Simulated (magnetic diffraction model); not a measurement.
# Which magnetic order? Ti4CrB5

Space group R-3m (no. 166), a = 2.8850 Å, c = 35.4590 Å.

| site | atom | x | y | z |
| --- | --- | --- | --- | --- |
| 3a | Cr | 0 | 0 | 0 |
| 6c | Ti | 2/3 | 1/3 | 0.7339 |
| 6c | Ti | 0 | 0 | 0.7997 |
| 6c | B | 1/3 | 2/3 | 0.9682 |
| 3b | B | 2/3 | 1/3 | 5/6 |
| 6c | B | 0 | 0 | 0.9008 |

The compound is invented for this exercise: a known structure type with other elements, its cell scaled to their sizes and not relaxed.

Only Cr is taken to order (form factors of Cr2+); orders and moment sizes are assumed, and not adapted to the symmetry. Radiation: neutrons of λ = 2.41 Å (absorption by B left out), 3° to 90°; isotropic B of 0.79 Å² (Cr), 0.67 Å² (Ti) and 0.93 Å² (B). Simulated constant-wavelength pattern: nuclear and magnetic terms add, the magnetic one as |2.695 fm × Σ f S⊥ exp(2πi Q·r) exp(−B s²)|², summed over all Q at one angle with the factor 1/(sin²θ cos θ). For collinear order S is the moment m, which repeats by lattice and centring translations R with the sign exp(−2πi k·R). Free-ion form factors, Sears's scattering lengths of 1992, no absorption; a label names one of the reflections at its angle. The strongest nuclear line in the range is 100, and lines under 0.2 are left out.

Above the ordering temperature:

| 2θ (°) | index | I |
| --- | --- | --- |
| 11.70 | (0 0 3) | 32.1 |
| 23.53 | (0 0 6) | 8.5 |
| 35.62 | (0 0 9) | 3.6 |
| 48.13 | (0 0 12) | 2.6 |
| 57.83 | (1 0 1) | 4.1 |
| 58.30 | (0 1 2) | 4.3 |
| 60.14 | (1 0 4) | 3.5 |
| 61.29 | (0 0 15) | 33.3 |
| 61.51 | (0 1 5) | 100.0 |
| 65.06 | (1 0 7) | 2.7 |
| 67.23 | (0 1 8) | 2.6 |
| 72.31 | (1 0 10) | 15.0 |
| 75.21 | (0 1 11) | 2.5 |
| 75.42 | (0 0 18) | 0.6 |
| 81.69 | (1 0 13) | 3.7 |
| 85.29 | (0 1 14) | 1.6 |

Below it (cell unchanged):

| 2θ (°) | I |
| --- | --- |
| 11.70 | 32.2 |
| 23.53 | 8.5 |
| 35.62 | 3.6 |
| 48.13 | 2.6 |
| 57.83 | 5.0 |
| 58.30 | 5.2 |
| 60.14 | 4.2 |
| 61.29 | 33.3 |
| 61.51 | 100.6 |
| 65.06 | 3.1 |
| 67.23 | 3.0 |
| 72.31 | 15.3 |
| 75.21 | 2.7 |
| 75.42 | 0.6 |
| 81.69 | 3.8 |
| 85.29 | 1.7 |

**Question.** Find the propagation vector, then choose among these models:
A. collinear moments along [001], 1.92 μB on Cr
B. collinear moments along [100], 1.92 μB on Cr
C. collinear moments along [101], 1.92 μB on Cr

No line moves, and magnetic intensity falls on nuclear lines such as the one at 57.83°, so the magnetic cell equals the chemical primitive cell: k = 0.

Magnetic intensity, observed (below minus above) and for each model:

| 2θ (°) | index | observed | A | B | C |
| --- | --- | --- | --- | --- | --- |
| 11.70 | (0 0 3) | 0.1 | <0.2 | 14.9 | 0.1 |
| 23.53 | (0 0 6) | <0.2 | <0.2 | 3.3 | <0.2 |
| 35.62 | (0 0 9) | <0.2 | <0.2 | 1.2 | <0.2 |
| 48.13 | (0 0 12) | <0.2 | <0.2 | 0.5 | <0.2 |
| 57.83 | (1 0 1) | 0.8 | 0.8 | 0.4 | 0.8 |
| 58.30 | (0 1 2) | 0.8 | 0.8 | 0.4 | 0.8 |
| 60.14 | (1 0 4) | 0.7 | 0.7 | 0.4 | 0.7 |
| 61.51 | (0 1 5) | 0.6 | 0.6 | 0.4 | 0.6 |

Model C matches.

The absence at (0 0 6) is telling: Q lies nearly along the moments there, so the part normal to Q vanishes.

The structure used: k = (0 0 0), collinear moments along [101], 1.92 μB on Cr.
